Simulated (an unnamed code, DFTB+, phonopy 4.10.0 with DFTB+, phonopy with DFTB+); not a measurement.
## AgB (Pm-3m): phonons

Wanted: phonons of AgB (Pm-3m) from tight binding beside DFT.

Main program and level: unnamed code; DFT PBE, scalar-relativistic, plane waves, PAW (first level).

This is a report of a sequence of runs, with most program output left out.

The structure was built from a prototype and need not be the compound's stable phase.

## Step 1: The structure

It takes space group Pm-3m (No. 221, cubic). Conventional cell: a = 3.045 Å, b = 3.045 Å, c = 3.045 Å, α = 90.00°, β = 90.00°, γ = 90.00°. Nearest to B lie 8 Ag at 2.64 Å. Nearest to Ag lie 8 B at 2.64 Å. Farther neighbours are not listed.

## Step 2: A probe with smearing

A cheap run with smearing and empty bands tells whether the crystal has a gap, which sets the smearing width and the k meshes later on.

File input.yaml:

```yaml
crystal:
  lattice:
    - [3.04475, 0.0, 0.0]
    - [0.0, 3.04475, 0.0]
    - [0.0, 0.0, 3.04475]
  atoms:
    - { symbol: B, position: [0.5, 0.5, 0.5] }
    - { symbol: Ag, position: [0.0, 0.0, 0.0] }
kpoints:
  mp_grid: { grid: [6, 6, 6] }
hamiltonian:
  xc: pbe
scf:
  occupations: { method: gaussian, width: 0.1 }
output:
  forces: true
  stress: true
  eigenvalues: true
```

Run with:

```bash
$ dft run input.yaml --threads 2 --pin off --max-ram 5120MiB --backend cpu --events-out ev --progress --plain --runs-dir out
```

It took 0.81 s on 2 threads of AMD EPYC 7R43, shared host; peak memory 0.32 GiB.

Worked out from the results:

- pressure: -11.23 GPa
- volume per atom: 14.11 Å³
- gap on the k-mesh: 0 eV

No gap opens on this mesh, so smearing is kept; the start stands at -11 GPa.

## Step 3: Rough relaxation

The start is far from rest, so a first relaxation with loose thresholds takes it most of the way.

input.yaml, as its differences from that of step 2:

```diff
@@ -18 +18,6 @@
   eigenvalues: true
+relax:
+  adjacent_minimum: "off"
+  f_tol: 0.05
+  max_steps: 80
+  cell: { stress_tol: 0.5 }
```

Elapsed: 2.8 s, on 2 threads; peak memory 0.34 GiB.

Step by step:

| step | energy less that of the first step (eV) | largest force component (eV/Å) | pressure (GPa) | volume (Å³) |
| --- | --- | --- | --- | --- |
| 1 | 0.0000 | 0.0000 | -11.23 | 28.23 |
| 2 | -0.1441 | 0.0000 | 1.28 | 24.30 |
| 3 | -0.1449 | 0.0000 | -0.35 | 24.65 |
| 4* | -0.1428 | 0.0000 | -0.38 | 24.65 |

Relaxation steps marked * repeat the geometry before them on a plane-wave basis chosen anew for their cell, so energy and pressure can jump there.

The run keeps the 48 symmetry operations that it works with, so distortions that break them were not tested.

| conventional cell, symmetrised | before | after | change |
| --- | --- | --- | --- |
| a (Å) | 3.045 | 2.910 | -4.4 % |
| b (Å) | 3.045 | 2.910 | -4.4 % |
| c (Å) | 3.045 | 2.910 | -4.4 % |
| volume (Å³/atom) | 14.11 | 12.32 | -12.7 % |

The relaxed structure:

```
B Ag
1.0
     2.91021    0.00000    0.00000
     0.00000    2.91021    0.00000
     0.00000    0.00000    2.91021
B Ag
1 1
Direct
  0.50000 0.50000 0.50000
  0.00000 0.00000 0.00000
```

Worked out from the results:

```
pressure        : -0.3797 GPa
volume per atom : 12.32 Å³
```

## Step 4: Relaxation

Harmonic phonons need atoms free of forces, and the cell at zero pressure is wanted, so the reference level first brings cell and atoms to rest.

input.yaml, the sections that differ from step 3:

```yaml
crystal:
  lattice:
    - [2.9102058556, 0.0, 0.0]
    - [0.0, 2.9102058556, 0.0]
    - [0.0, 0.0, 2.9102058556]
  atoms:
    - { symbol: B, position: [0.5, 0.5, 0.5] }
    - { symbol: Ag, position: [0.0, 0.0, 0.0] }
kpoints:
  mp_grid: { grid: [12, 12, 12] }
relax:
  adjacent_minimum: "off"
  f_tol: 0.005
  max_steps: 80
  cell: { stress_tol: 0.05 }
# hamiltonian, scf, output: as in step 3
```

Wall time 6.7 s (2 threads); peak memory 0.36 GiB.

Little changed from the start: no atom moved by 0.005 Å and no cell edge by 0.1 %.

Worked out from the results:

```yaml
pressure: 1.85e-4 GPa
volume_per_atom: 12.35 Å³
```

## Step 5: Tight relaxation

Linear response wants forces and stress near zero, so the relaxation is tightened. Mesh or smearing change with it, which can move the cell a little.

input.yaml, the sections that differ from step 4:

```yaml
crystal:
  lattice:
    - [2.9124701374, 0.0, 0.0]
    - [0.0, 2.9124701374, 0.0]
    - [0.0, 0.0, 2.9124701374]
  atoms:
    - { symbol: B, position: [0.5, 0.5, 0.5] }
    - { symbol: Ag, position: [0.0, 0.0, 0.0] }
scf:
  occupations: { method: methfessel_paxton, width: 0.15 }
relax:
  adjacent_minimum: "off"
  f_tol: 0.001
  max_steps: 60
  cell: { stress_tol: 0.01 }
# kpoints, hamiltonian, output: as in step 4
```

Elapsed: 6.5 s, on 2 threads; peak memory 0.37 GiB.

Little changed from the start: no atom moved by 0.005 Å and no cell edge by 0.1 %.

Worked out from the results:

| Item | Value |
| --- | --- |
| pressure | -0.007559 GPa |
| volume per atom | 12.36 Å³ |

The pressure is down to 0.008 GPa, small enough for phonons.

## Step 6: Linear response in the unnamed code

Linear response needs no supercell and no finite shift, so it serves as the reference.

File input.yaml:

```yaml
crystal:
  lattice:
    - [2.9127110487, 0.0, 0.0]
    - [0.0, 2.9127110487, 0.0]
    - [0.0, 0.0, 2.9127110487]
  atoms:
    - { symbol: B, position: [0.5, 0.5, 0.5] }
    - { symbol: Ag, position: [0.0, 0.0, 0.0] }
kpoints:
  mp_grid: { grid: [12, 12, 12] }
hamiltonian:
  xc: pbe
scf:
  occupations: { method: methfessel_paxton, width: 0.15 }
output:
  eigenvalues: true
phonons:
  method: dfpt
  qmesh: [3, 3, 3]
  temperatures: { t_max: 1000, t_step: 50 }
  qpath:
    path:
      - [[0.0, 0.0, 0.0], [0.0, 0.5, 0.0], [0.5, 0.5, 0.0], [0.0, 0.0, 0.0], [0.5, 0.5, 0.5], [0.0, 0.5, 0.0]]
      - [[0.5, 0.5, 0.5], [0.5, 0.5, 0.0]]
    npoints: 12
```

Elapsed: 2.9 min, on 2 threads; peak memory 1.2 GiB; 5.6 min of CPU time.

Worked out from the results:

```
sum-rule residual before enforcement                               : 2.98e-6 eV/Å²
lowest frequency on the path                                       : -82.41 cm⁻¹
share of modes beyond 3i cm⁻¹ on the dense interpolated mesh       : 0.1995
highest optical zone-centre mode (no LO-TO term)                   : 136.5 cm⁻¹
lowest optical zone-centre mode                                    : 136.5 cm⁻¹
lowest mode on the q mesh (acoustic ones at the zone centre apart) : -82.41 cm⁻¹
```

Frequencies (cm⁻¹) at each irreducible wavevector; negative means imaginary. Frequencies by wavevector:

| q (fractions) | star | mode 1 | mode 2 | mode 3 | mode 4 | mode 5 | mode 6 |
| --- | --- | --- | --- | --- | --- | --- | --- |
| 0 0 0 | 1 | 0 | 0 | 0 | 136.5 | 136.5 | 136.5 |
| 0 0 0.3333 | 6 | -29.23 | -29.23 | 131.6 | 157 | 157 | 192.1 |
| 0 0.3333 0.3333 | 12 | -58.14 | 46.45 | 112.7 | 186.1 | 187.8 | 204.9 |
| 0.3333 0.3333 0.3333 | 8 | -82.41 | -82.41 | 91.76 | 152.6 | 152.6 | 216.7 |

No LO-TO term; unit eigenvectors of the mass-weighted matrix. The modes at Γ (shares of kinetic energy by element, %):

| mode | frequency (cm⁻¹) | symmetry | B % | Ag % |
| --- | --- | --- | --- | --- |
| 1 | 0.0 | T1u | 9 | 91 |
| 2 | 0.0 | T1u | 9 | 91 |
| 3 | 0.0 | T1u | 9 | 91 |
| 4 | 136.5 | T1u | 91 | 9 |
| 5 | 136.5 | T1u | 91 | 9 |
| 6 | 136.5 | T1u | 91 | 9 |

Displacements in mode 5 (136.5 cm⁻¹), the largest set to 1:
```
B1   0.00  0.43  1.00
Ag2  0.00 -0.04 -0.10
```

The lowest mode on the 3×3×3 mesh, acoustic ones at Γ apart, is imaginary, 82i cm⁻¹.

## Step 7: Displaced cells, DFTB+ GFN1-xTB

Moving one atom of a 3×3×3 supercell by 0.01 Å and reading all forces gives a row of force constants; symmetry keeps the number of cells small. Extended tight binding keeps a minimal basis and fitted matrix elements, to save cost against DFT; its parameters were fitted to molecules.

This step: GFN1-xTB tight binding, periodic (DFTB+ 25.1).

File forces.py:

```python
import os
import numpy as np
from ase.io import read, write
from ase.units import Rydberg
from ase.calculators.dftb import Dftb
from glob import glob

def calculator(label):
    return Dftb(label=label, directory=label, kpts={'size': (4, 4, 4), 'gamma': True}, Hamiltonian_='xTB', Hamiltonian_Method='GFN1-xTB', Hamiltonian_SCCTolerance=1e-8, Hamiltonian_MaxSCCIterations=200, Hamiltonian_Filling='Fermi { Temperature [K] = 1160 }', Hamiltonian_Mixer='Broyden { MixingParameter = 0.1 }')

forces = []
for name in sorted(glob('POSCAR-*')):
    atoms = read(name, format='vasp')
    atoms.calc = calculator(name.replace('POSCAR', 'disp'))
    forces.append(atoms.get_forces())
    print(name, 'energy', round(atoms.get_potential_energy(), 6), 'eV  largest force', round(float(abs(forces[-1]).max()), 5), 'eV/A', flush=True)
np.save('forces.npy', np.array(forces))
```

File POSCAR:

```
B  Ag
 1.0000000000000000
     2.9127110487276955   -0.0000000000000000    0.0000000000000000
    -0.0000000000000000    2.9127110487276955    0.0000000000000000
     0.0000000000000000    0.0000000000000000    2.9127110487276955
 B   Ag 
   1   1
Direct
  0.4999999999999999  0.4999999999999999  0.4999999999999999
  0.0000000000000000 -0.0000000000000000  0.0000000000000000
```

File displace.py:

```python
import phonopy
from phonopy.interface.calculator import read_crystal_structure, write_supercells_with_displacements
cell, info = read_crystal_structure('POSCAR', interface_mode='vasp')
ph = phonopy.Phonopy(cell, supercell_matrix=[3, 3, 3], primitive_matrix='P')
ph.generate_displacements(distance=0.01)
write_supercells_with_displacements('vasp', ph.supercell, ph.supercells_with_displacements)
ph.save('phonopy_disp.yaml')
print(len(ph.supercells_with_displacements), 'displaced supercells of', len(ph.supercell), 'atoms')
```

Run with:

```bash
$ python displace.py
$ OMP_NUM_THREADS=2 python forces.py
```

The largest force components lie between 0.010 and 0.040 eV/Å.

## Step 8: Force constants by phonopy, DFTB+ GFN1-xTB

Forces over shifts give the constants, symmetry fills in the rest, and the drift of the forces is removed so that the acoustic modes vanish at Γ. Only wavevectors that fit the supercell are exact.

File phonons.py:

```python
import numpy as np
import phonopy

ph = phonopy.load('phonopy_disp.yaml', produce_fc=False, is_nac=False)
f = np.load('forces.npy')
ph.forces = f - f.mean(axis=1, keepdims=True)
ph.produce_force_constants()
ph.symmetrize_force_constants()
ph.run_mesh([3, 3, 3], is_gamma_center=True)
m = ph.get_mesh_dict()
for q, w, x in zip(m['qpoints'], m['weights'], m['frequencies']):
    print('q', np.round(q, 4), 'weight', w, 'THz', np.round(x, 3))
ph.run_mesh([15, 15, 15], is_gamma_center=True)
ph.run_thermal_properties(temperatures=[100, 300], cutoff_frequency=0.05)
for t, F, S, C in zip(*ph.thermal_properties.thermal_properties):
    print(f'T {t:.0f} K  F {F:.3f} kJ/mol  S {S:.3f} J/K/mol  Cv {C:.3f} J/K/mol')
```

Run with:

```bash
$ python phonons.py
```

Numbers from this step:

- share of modes beyond 3i cm⁻¹ on the dense interpolated mesh: 0.5746
- lowest frequency on the path: -237.3 cm⁻¹
- highest optical zone-centre mode (no LO-TO term): -56.47 cm⁻¹
- lowest optical zone-centre mode: -56.47 cm⁻¹
- lowest mode on the q mesh (acoustic ones at the zone centre apart): -217.4 cm⁻¹

No LO-TO term; unit eigenvectors of the mass-weighted matrix. The modes at Γ (shares of kinetic energy by element, %) (negative means imaginary):

| mode | frequency (cm⁻¹) | symmetry | B % | Ag % |
| --- | --- | --- | --- | --- |
| 1 | -56.5 | T1u | 91 | 9 |
| 2 | -56.5 | T1u | 91 | 9 |
| 3 | -56.5 | T1u | 91 | 9 |
| 4 | 0.0 | T1u | 9 | 91 |
| 5 | 0.0 | T1u | 9 | 91 |
| 6 | 0.0 | T1u | 9 | 91 |

Displacements in mode 1 (-56.5 cm⁻¹), the largest set to 1:
```
B1   0.00  0.01  1.00
Ag2  0.00  0.00 -0.10
```

Frequencies (cm⁻¹) at each irreducible wavevector; negative means imaginary. Frequencies by wavevector:

| q (fractions) | star | mode 1 | mode 2 | mode 3 | mode 4 | mode 5 | mode 6 |
| --- | --- | --- | --- | --- | --- | --- | --- |
| 0 0 0 | 1 | -56.47 | -56.47 | -56.47 | 0 | 0 | 0 |
| 0.3333 0 0 | 6 | -155.2 | -127.1 | -127.1 | -42.97 | -42.97 | 148.4 |
| 0.3333 0.3333 0 | 12 | -183.6 | -154.9 | -130 | -32.54 | 127.4 | 141.8 |
| 0.3333 0.3333 0.3333 | 8 | -217.4 | -217.4 | -160.3 | 118.8 | 118.8 | 140.3 |

Phonopy, no LO-TO term. The phonon branches at the labelled points (cm⁻¹):

| point | branch 1 | branch 2 | branch 3 | branch 4 | branch 5 | branch 6 |
| --- | --- | --- | --- | --- | --- | --- |
| Γ | -56 | -56 | -56 | 0 | 0 | 0 |
| halfway | -131 | -108 | -108 | -36 | -36 | 122 |
| X | -175 | -143 | -143 | -50 | -50 | 170 |
| halfway | -180 | -164 | -135 | -37 | 103 | 161 |
| M | -183 | -183 | -127 | -15 | 151 | 151 |
| halfway | -171 | -124 | -123 | -36 | 99 | 125 |
| Γ | -56 | -56 | -56 | 0 | 0 | 0 |
| halfway | -179 | -179 | -140 | 97 | 97 | 131 |
| R | -237 | -237 | -237 | 130 | 130 | 130 |
| halfway | -218 | -200 | -133 | 88 | 110 | 158 |
| X | -175 | -143 | -143 | -50 | -50 | 170 |
| jump to R | -237 | -237 | -237 | 130 | 130 | 130 |
| halfway | -214 | -214 | -190 | 92 | 144 | 144 |
| M | -183 | -183 | -127 | -15 | 151 | 151 |

The phonon density of states has structure finer than the step of the table below, so its rows give means over 10 cm⁻¹, whole bins alone (the curve runs from -247 to 185 cm⁻¹). Peaks (cm⁻¹: height): Ag -35.1: 0.0163, 35.5: 0.0189, 62.7: 0.0225, 89.9: 0.0169, 108.9: 0.0249, 125.2: 0.0289, 149.6: 0.0363; B -181.9: 0.0381, -130.2: 0.0437.

Phonopy on the run's constants, 19x19x19 mesh, Gaussian sigma 3.1 cm-1. Phonon density of states against wavenumber; means over each step; values in 1/cm⁻¹/cell:

| wavenumber (cm⁻¹) | Ag | B |
| --- | --- | --- |
| -240 | 9.0e-6 | 0.00216 |
| -230 | 7.1e-5 | 0.00892 |
| -220 | 1.8e-4 | 0.0118 |
| -210 | 3.1e-4 | 0.0143 |
| -200 | 5.1e-4 | 0.0180 |
| -190 | 9.1e-4 | 0.0271 |
| -180 | 0.00118 | 0.0353 |
| -170 | 7.4e-4 | 0.0244 |
| -160 | 5.8e-4 | 0.0183 |
| -150 | 6.2e-4 | 0.0180 |
| -140 | 8.2e-4 | 0.0239 |
| -130 | 0.00105 | 0.0392 |
| -120 | 7.8e-4 | 0.0250 |
| -110 | 2.3e-4 | 0.00972 |
| -100 | 9.8e-5 | 0.00566 |
| -90 | 5.3e-5 | 0.00404 |
| -80 | 2.5e-5 | 0.00300 |
| -70 | 2.1e-5 | 0.00197 |
| -60 | 7.5e-5 | 8.5e-4 |
| -50 | 0.00261 | 5.9e-5 |
| -40 | 0.0119 | 5.2e-5 |
| -30 | 0.0159 | 8.6e-5 |
| -20 | 0.0102 | 6.1e-5 |
| -10 | 0.00375 | 1.8e-5 |
| 0 | 5.7e-4 | 3.8e-6 |
| 10 | 0.00227 | 1.5e-5 |
| 20 | 0.00426 | 4.5e-5 |
| 30 | 0.0127 | 1.6e-4 |
| 40 | 0.0117 | 1.7e-4 |
| 50 | 0.00366 | 5.3e-5 |
| 60 | 0.0175 | 3.3e-4 |
| 70 | 0.00936 | 2.9e-4 |
| 80 | 0.0122 | 2.3e-4 |
| 90 | 0.0154 | 5.4e-4 |
| 100 | 0.0113 | 2.9e-4 |
| 110 | 0.0190 | 6.7e-4 |
| 120 | 0.0163 | 5.6e-4 |
| 130 | 0.0224 | 7.7e-4 |
| 140 | 0.0305 | 0.00131 |
| 150 | 0.0339 | 0.00166 |
| 160 | 0.0197 | 7.9e-4 |
| 170 | 0.00480 | 8.7e-5 |

The thermal lines of the log leave the imaginary modes out and are not taken as results.

The top of the spectrum, reached at another wavevector, goes from 241 cm⁻¹ in the first level to 170 cm⁻¹ in the same cell, which was relaxed with PBE and not with GFN1-xTB.

## Step 9: Side by side: unnamed-code PBE and DFTB+ GFN1-xTB

Modes are matched by rank at each shared wavevector, so modes of unlike symmetry can be paired where their order differs.

Numbers from this step:

- root-mean-square difference: 164.0 cm⁻¹
- largest difference: 258.8 cm⁻¹
- root-mean-square difference on the path: 156.3 cm⁻¹
- largest difference on the path: 312.7 cm⁻¹

The 12 of 21 modes that differ most. Frequencies side by side:

| q (reciprocal lattice) | mode | unnamed-code PBE (cm⁻¹) | DFTB+ GFN1-xTB (cm⁻¹) |
| --- | --- | --- | --- |
| 0 0 0 | 4 | 136.5 | -56.47 |
| 0 0 0 | 5 | 136.5 | -56.47 |
| 0 0 0 | 6 | 136.5 | -56.47 |
| 0 0 0.3333 | 3 | 131.6 | -127.1 |
| 0 0 0.3333 | 4 | 157 | -42.97 |
| 0 0 0.3333 | 5 | 157 | -42.97 |
| 0 0.3333 0.3333 | 2 | 46.45 | -154.9 |
| 0 0.3333 0.3333 | 3 | 112.7 | -130 |
| 0 0.3333 0.3333 | 4 | 186.1 | -32.54 |
| 0.3333 0.3333 0.3333 | 1 | -82.41 | -217.4 |
| 0.3333 0.3333 0.3333 | 2 | -82.41 | -217.4 |
| 0.3333 0.3333 0.3333 | 3 | 91.76 | -160.3 |

Lines: unnamed-code PBE. The phonon branches at the labelled points (cm⁻¹):

| point | branch 1 | branch 2 | branch 3 | branch 4 | branch 5 | branch 6 |
| --- | --- | --- | --- | --- | --- | --- |
| Γ | 0 | 0 | 0 | 136 | 136 | 136 |
| halfway | -33 | -33 | 108 | 152 | 152 | 175 |
| X | 8 | 8 | 151 | 160 | 160 | 208 |
| halfway | 45 | 63 | 96 | 186 | 192 | 199 |
| M | 48 | 48 | 63 | 204 | 204 | 209 |
| halfway | -65 | 22 | 109 | 164 | 170 | 206 |
| Γ | 0 | 0 | 0 | 136 | 136 | 136 |
| halfway | -77 | -77 | 104 | 156 | 156 | 241 |
| R | -74 | -74 | -74 | 129 | 129 | 129 |
| halfway | -37 | 71 | 96 | 100 | 184 | 220 |
| X | 8 | 8 | 151 | 160 | 160 | 208 |
| R | -74 | -74 | -74 | 129 | 129 | 129 |
| halfway | -64 | -64 | 102 | 138 | 177 | 177 |
| M | 48 | 48 | 63 | 204 | 204 | 209 |

The same for DFTB+ GFN1-xTB:

| point | branch 1 | branch 2 | branch 3 | branch 4 | branch 5 | branch 6 |
| --- | --- | --- | --- | --- | --- | --- |
| Γ | -56 | -56 | -56 | 0 | 0 | 0 |
| X | -175 | -143 | -143 | -50 | -50 | 170 |
| M | -183 | -183 | -127 | -15 | 151 | 151 |
| Γ | -56 | -56 | -56 | 0 | 0 | 0 |
| R | -237 | -237 | -237 | 130 | 130 | 130 |
| X | -175 | -143 | -143 | -50 | -50 | 170 |
| R | -237 | -237 | -237 | 130 | 130 | 130 |
| M | -183 | -183 | -127 | -15 | 151 | 151 |

Differences on the mesh leave out the acoustic modes at Γ and count each listed wavevector once.

The largest difference on the solved modes is 258.8 cm⁻¹, 108 % of the first level's highest frequency, between 132 and 127i cm⁻¹ as paired by rank.

## Step 10: The level's own cell, DFTB+ GFN1-xTB

A level has its own equilibrium cell, which is sought here. 

File relax.py:

```python
import os
import numpy as np
from ase.io import read, write
from ase.units import Rydberg
from ase.calculators.dftb import Dftb
from ase.constraints import FixSymmetry
from ase.optimize import BFGS
from ase.filters import FrechetCellFilter

def calculator(label):
    return Dftb(label=label, directory=label, kpts={'size': (12, 12, 12), 'gamma': True}, Hamiltonian_='xTB', Hamiltonian_Method='GFN1-xTB', Hamiltonian_SCCTolerance=1e-8, Hamiltonian_MaxSCCIterations=200, Hamiltonian_Filling='Fermi { Temperature [K] = 1160 }', Hamiltonian_Mixer='Broyden { MixingParameter = 0.1 }')

atoms = read('POSCAR')
atoms.set_constraint(FixSymmetry(atoms))
atoms.calc = calculator('relax')
opt = BFGS(FrechetCellFilter(atoms), trajectory='relax.traj')
if not opt.run(fmax=0.002, steps=60):
    raise RuntimeError('relaxation not converged')
print('cell', atoms.cell.cellpar().round(4), 'volume per atom', round(atoms.get_volume() / len(atoms), 4))
atoms.set_constraint()
if not os.environ.get('OMPI_COMM_WORLD_RANK', '0').strip('0'):
    write('POSCAR_relaxed', atoms, format='vasp', direct=True, parallel=False)
```

POSCAR is that of step 7.

Run with:

```bash
$ OMP_NUM_THREADS=2 python relax.py
```

The steps of the relaxation:

| step | energy less that of the first step (eV) | volume (Å³) |
| --- | --- | --- |
| 1 | 0.0000 | 24.71 |
| 2 | -0.0334 | 25.23 |
| 3 | -0.0852 | 26.76 |
| 4 | -0.0747 | 27.87 |
| 5 | -0.0864 | 27.27 |
| 6 | -0.0876 | 26.99 |
| 7 | -0.0876 | 27.11 |
| 8 | -0.0876 | 27.09 |

| conventional cell, symmetrised | before | after | change |
| --- | --- | --- | --- |
| a (Å) | 2.913 | 3.003 | +3.1 % |
| b (Å) | 2.913 | 3.003 | +3.1 % |
| c (Å) | 2.913 | 3.003 | +3.1 % |
| volume (Å³/atom) | 12.36 | 13.55 | +9.6 % |

The relaxed structure:

```
B Ag
1.0
     3.00335    0.00000    0.00000
     0.00000    3.00335    0.00000
     0.00000    0.00000    3.00335
B Ag
1 1
Cartesian
  1.5017 1.5017 1.5017
  0.0000 0.0000 0.0000
```

Numbers from this step:

```
volume per atom : 13.55 Å³
```

Its volume is 9.6 % above that of the first level.

## Step 11: Displaced cells, DFTB+ GFN1-xTB (own cell)

forces.py is that of step 7.

File POSCAR:

```
B  Ag
 1.0000000000000000
     3.0033504000000000    0.0000000000000000    0.0000000000000000
     0.0000000000000000    3.0033504000000000    0.0000000000000000
     0.0000000000000000    0.0000000000000000    3.0033504000000000
 B   Ag 
   1   1
Direct
  0.5000000000000000  0.5000000000000000  0.5000000000000000
  0.0000000000000000  0.0000000000000000  0.0000000000000000
```

displace.py is that of step 7.

Run with:

```bash
$ python displace.py
$ OMP_NUM_THREADS=2 python forces.py
```

The largest force components lie between 0.017 and 0.028 eV/Å.

[end of part 1 of 2]

[Host names and launcher messages were left out of these logs when they were recorded.]

[Logs are printed without paths, hosts, clocks, repeated set-up lines and the standing remarks that a program may print on its own settings, such as how far it seeks lower states.]

[Hosts, paths, dates, database ids (printed as entryN), source tags and the programs' standing remarks are cut or masked in the printed files.]
